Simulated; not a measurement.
# How the conductance of HfB2/SiC/NbC changes with thickness, part 6 of 6

How fast does the current through HfB2/SiC/NbC fall with each added layer? The lower electrode is HfB2 AlB2(0001), the upper one NbC rock salt(111); the barrier is SiC wurtzite(0001) (whole bilayers). In the first transport cell, after relaxation, the nearest pair of electrode and barrier is B–Si at 2.99 Å, along the normal, too long for a bond, at the lower face and C–C at 2.39 Å, along the normal, at the upper one. A gap without bonds adds to the barrier. All share a net of side 3.15 Å, which strains the lower electrode by +0.0 %, the upper one by -1.0 % and the barrier by +1.9 %, against typed lattice constants near PBE's. The first steps treat the bulk electrodes alone.

PBE DFT, plane waves, PAW files (the session's first sound run).

So far, transmission at the Fermi level (a spin, zone mean): step 5 (transmission over a wide range of energy) 0.0640; step 6 (conductance, atomic planes in the barrier 4, gap between the electrodes 7.38 Å) 0.148; step 7 (conductance, 46 atoms) 0.0555; step 8 (conductance, atomic planes in the barrier 12, gap between the electrodes 17.43 Å) 0.0118.

**12. The same cell, other settings, 42 atoms**

This step: PBE DFT, plane waves, PAW files; ballistic transmission by layer matching between semi-infinite leads; changed: basis.ecutrho_ratio = 12, scf.lower_state_search = "light".

System of this step: HfB2/SiC/NbC. The cell holds 42 atoms: 16 B, 7 Hf, 10 C, 2 Si and 7 Nb. Its edges and angles: a = 3.150 Å, b = 3.150 Å, c = 63.750 Å, α = 90.0°, β = 90.0°, γ = 120.0°. Regions: left electrode, 23 atoms (16 B and 7 Hf); barrier, 4 atoms (2 C and 2 Si); right electrode, 15 atoms (8 C and 7 Nb). Vacuum lies along c.

This run repeats an earlier one, its twin (the conductance run, 4 atomic planes between the electrodes), with two settings changed (scf.lower_state_search, basis.ecutrho_ratio; files written aside). It is meant to test how the run responds and whether the cutoff of the density is converged. Where the input is shown as a difference, that is against the step before, not the twin.

The input, input.yaml:

```yaml
crystal:
  lattice:
    - [3.15, 0.0, 0.0]
    - [-1.575, 2.7279800219, 0.0]
    - [0.0, 0.0, 63.7501616423]
  atoms:
    - { symbol: B, position: [0.33333333, 0.66666667, 0.1098036432] }
    - { symbol: B, position: [0.66666667, 0.33333333, 0.1098036432] }
    - { symbol: Hf, position: [0.0, 0.0, 0.1371391081] }
    - { symbol: B, position: [0.33333333, 0.66666667, 0.1644745731] }
    - { symbol: B, position: [0.66666667, 0.33333333, 0.1644745731] }
    - { symbol: Hf, position: [0.0, 0.0, 0.191810038] }
    - { symbol: B, position: [0.33333333, 0.66666667, 0.219145503] }
    - { symbol: B, position: [0.66666667, 0.33333333, 0.219145503] }
    - { symbol: Hf, position: [0.0, 0.0, 0.2464809679] }
    - { symbol: B, position: [0.33333333, 0.66666667, 0.2738164329] }
    - { symbol: B, position: [0.66666667, 0.33333333, 0.2738164329] }
    - { symbol: Hf, position: [0.0, 0.0, 0.3011518979] }
    - { symbol: B, position: [0.33333333, 0.66666667, 0.3284873628] }
    - { symbol: B, position: [0.66666667, 0.33333333, 0.3284873628] }
    - { symbol: Hf, position: [0.0, 0.0, 0.3558228278] }
    - { symbol: B, position: [0.33333333, 0.66666667, 0.3831582927] }
    - { symbol: B, position: [0.66666667, 0.33333333, 0.3831582927] }
    - { symbol: Hf, position: [0.0, 0.0, 0.4104937577] }
    - { symbol: B, position: [0.33333333, 0.66666667, 0.4378292227] }
    - { symbol: B, position: [0.66666667, 0.33333333, 0.4378292227] }
    - { symbol: Hf, position: [0.0, 0.0, 0.4651646876] }
    - { symbol: B, position: [0.33333333, 0.66666667, 0.4910489106] }
    - { symbol: B, position: [0.66666667, 0.33333333, 0.4910436077] }
    - { symbol: C, position: [0.0, 0.0, 0.5325646981] }
    - { symbol: Si, position: [0.33333333, 0.66666667, 0.5379956136] }
    - { symbol: C, position: [0.33333333, 0.66666667, 0.5693785907] }
    - { symbol: Si, position: [0.0, 0.0, 0.5805021914] }
    - { symbol: C, position: [0.33333333, 0.66666667, 0.6068814688] }
    - { symbol: Nb, position: [0.66666667, 0.33333333, 0.624930577] }
    - { symbol: C, position: [0.0, 0.0, 0.645335637] }
    - { symbol: Nb, position: [0.33333333, 0.66666667, 0.665740697] }
    - { symbol: C, position: [0.66666667, 0.33333333, 0.6861457569] }
    - { symbol: Nb, position: [0.0, 0.0, 0.7065508169] }
    - { symbol: C, position: [0.33333333, 0.66666667, 0.7269558769] }
    - { symbol: Nb, position: [0.66666667, 0.33333333, 0.7473609369] }
    - { symbol: C, position: [0.0, 0.0, 0.7677659969] }
    - { symbol: Nb, position: [0.33333333, 0.66666667, 0.7881710569] }
    - { symbol: C, position: [0.66666667, 0.33333333, 0.8085761169] }
    - { symbol: Nb, position: [0.0, 0.0, 0.8289811769] }
    - { symbol: C, position: [0.33333333, 0.66666667, 0.8493862369] }
    - { symbol: Nb, position: [0.66666667, 0.33333333, 0.8697912969] }
    - { symbol: C, position: [0.0, 0.0, 0.8901963568] }
kpoints:
  mp_grid: { grid: [12, 12, 1] }
scf:
  occupations: { method: fermi_dirac, width: 0.1 }
  max_iter: 150
  lower_state_search: light
hamiltonian:
  xc: pbe
output:
  transmission:
    kmesh: [30, 30]
    e_range: [-0.26, 0.27]
    de: 0.0375
    leads: [[9, 12], [34, 36]]
basis:
  ecutrho_ratio: 12
```

Command:

```bash
> dft run input.yaml --threads 4 --pin off --max-ram 10240MiB --backend cpu --events-out ev --progress --plain --runs-dir out
```

Numbers of over 12 decimals in the logs are rounded to 6 here.

The program printed:

```text
[...]
Crystal: 42 atoms, lattice volume = 547.814 Å³
Basis set: ecut = 420 eV, 10605 PW (Γ)
Bands: 227, of which v1, the nominal top of the filled ones, is band 185 counted from 1 (184 counted from 0)
Symmetry: 6 space group operations
[...]
k-points: 19 of 144 (time reversal used)
[...]
SCF iter   1: F=—  HF=-148209.788617 eV  |F-HF|=—  |Δ(HF+E_count)|=         —  Δρ=8.83e-3  dr2=1.57e1  ethr=1.77e-3  ⟨swp⟩=7.2  Hψ=19620  notcnv=0  defer=134
[...]
SCF iter  10: F=-148209.571205 eV  HF=-148209.571205 eV  |F-HF|=2.15e-8  |Δ(HF+E_count)|=  7.28e-10  Δρ=9.86e-7  dr2=2.38e-8  ethr=2.71e-11  ⟨swp⟩=3.2  Hψ=8438  notcnv=0
SCF 1 converged in 10 iterations: F = -148209.571205 eV  dr2 = 2.38e-8
[...]
transmission: 423 of 4186 steps passed
transmission: 841 of 4186 steps passed
[...]
transmission: 4186 of 4186 steps passed
SCF converged after 10 iterations
Free energy (F): -148209.571205 eV
[...]
Internal energy: -148209.169369 eV  (E = F + TS)
E sigma→0 (E₀):  -148209.370287 eV
Entropy (-TS):   -0.401836 eV (-9.568 meV/atom)
Fermi energy:    12.763634 eV
[...]
--- Band table (eV; the first three rows and the last of 19) ---
  k-point 0: bands = [... 181 lower, 12.8433, 12.8745, 12.8745, 13.0337, 13.0337, 13.0878, 13.2406, 13.2406, ... 38 higher]
  k-point 1: bands = [... 181 lower, 12.7033, 12.9447, 12.9931, 13.1202, 13.2176, 13.2951, 13.3004, 13.4496, ... 38 higher]
  k-point 2: bands = [... 181 lower, 12.2202, 12.3960, 12.4353, 12.7493, 12.9104, 13.2363, 13.2415, 13.5574, ... 38 higher]
  k-point 18: bands = [... 181 lower, 12.8652, 12.9523, 13.1272, 13.1272, 13.6540, 13.6653, 13.6935, 13.9341, ... 38 higher]
--- Transmission ---
  basis      : 73 plane waves across, 46 finite elements along
  points     : 91, standing for a mesh of 30 x 30
[...]
filled         : 125.0 meV under the level at which it is neutral
    channels       : 3.344444e-1 a spin
[...]
slowest decay  : 0.0290 /Å at (0.4333, 0.1333)
[...]
filled         : 1.1 meV over the level at which it is neutral
    channels       : 1.233333e0 a spin
[...]
slowest decay  : 0.2025 /Å at (0.3333, 0.3000)
  junction   : crystal 0 to crystal 1, 21.11 to 47.52 Å
    transmission   : 1.477751e-1 a spin
[...]
resistance     : 5.9302e-3 Ω µm² beyond half of each lead's own
```

Run time: 5 min. Hardware: 4 threads of Intel Xeon at 2.50GHz (Skylake/Cascade Lake), shared host; peak memory 4.4 GiB; 18 min of CPU time.

This step gave:

```
free energy                                         : -148209.5712 eV
Fermi energy                                        : 12.76 eV
transmission at the Fermi level (a spin, zone mean) : 0.1478
potential step in the lower lead                    : 60.6 meV
ballistic conductance of the lower lead             : 2.80e14 S/m²
potential step in the upper lead                    : 10.4 meV
junction conductance                                : 1.22e14 S/m²
error estimates by source, in the log's order       : 0.9, 0, 19.5, 33.7, 11 %
resistance-area product beyond the leads            : 0.005930 Ω um²
```

One spin. The transmission, zone mean by energy, zero at the Fermi level:

```csv
energy (eV),"transmission, zone mean"
-0.260,0.0688
-0.223,0.0712
-0.185,0.0750
-0.147,0.0762
-0.110,0.0939
-0.072,0.114
-0.035,0.130
0.003,0.148
0.040,0.139
0.077,0.127
0.115,0.116
0.152,0.114
0.190,0.131
0.228,0.134
0.265,0.130
```

One spin. Open channels, zone mean against energy, zero at the Fermi level:

```csv
energy (eV),lower lead,upper lead
-0.260,0.194,1.12
-0.223,0.188,1.11
-0.185,0.208,1.13
-0.147,0.201,1.15
-0.110,0.228,1.14
-0.072,0.268,1.23
-0.035,0.308,1.25
0.003,0.334,1.23
0.040,0.321,1.24
0.077,0.348,1.25
0.115,0.328,1.25
0.152,0.328,1.26
0.190,0.421,1.27
0.228,0.428,1.29
0.265,0.401,1.31
```

Transmission over k1 and k2. At 0.0025 eV from the Fermi level.

Ten even steps from '_' (0.000) to '@' (0.927), each cell a mean:
```
______________::__::____________________####______++@@..____
__________________--____________________++@@________==##::__
__________________++==__________________##@@__________..%%**
++__________________%%::________________==**______________==
::..________________::%%__________________--________________
______________________....________________..________......__
++..__--++--::__________##::__________::##++__..--**@@##%%##
::______..--##**________##**++________%%##..______::::....::
__________________++++############****______________________
____________________--####**####**####______________________
______________________::####%%@@####%%______________________
________________________####**####**####..__________________
________________________##**####**######**==________________
____________________++##........######......__##++__________
++%%##**@@**..____++%%==__________==**__________==**++..____
::::==--==::::..__::::______________--______________::::__..
__________________::__________________%%__________________::
++::______________++::________________==##__________________
::%%**____________@@##__________________##--________________
____==##::________@@++____________________==________________
______::@@--______%%**____________________..__..____________
________::**--____++**__________________====____--==________
```
Columns: k1 (b1) from -0.5 to 0.467; rows upwards: k2 (b2) from -0.5 to 0.467.

The conductance is 1.2e14 S/m² against 1.2e14 S/m² in the twin: no change within 1 %.

**13. Outcome**

| Quantity | Value |
| --- | --- |
| 1/G at 7.38 Å gap | 0.00816 Ω um² |
| 1/G at 17.4 Å gap | 0.127 Ω um² |
| decay constant β | 0.27 Å⁻¹ |

What this shows: A fit of ln G against d gives β = 0.27 Å⁻¹, and step by step the slopes are 0.19 and 0.35 Å⁻¹. They differ by more than a fifth, so the fit is an average; how much of this is a real bend and how much error of the runs wasn't traced. At the Fermi level the layers of the barrier in the wide-window run (8 planes) hold from 0.060 to 0.83 states an eV and atom: none is empty there, through tails of the electrodes' states or through bands of its own. The program's largest error estimate on these conductances is 72 %, from the leads' potential steps, in the run that gave 7.9e12 S/m². In 3 of these 3 runs a lead's potential steps by more than 25 meV, which the program flags as too much. No spin-orbit coupling, phonons, disorder or image charges enter; the interfaces are ordered, one cell wide and lattice-matched by strain. Semilocal gaps are too small, which can bring a band edge of the barrier nearer to the Fermi level than it is.

[Logs are printed without paths, hosts, clocks, repeated set-up lines and the standing remarks that a program may print on its own settings, such as how far it seeks lower states.]

[Hosts, paths, dates, database ids (printed as entryN), source tags and the programs' standing remarks are cut or masked in the printed files.]
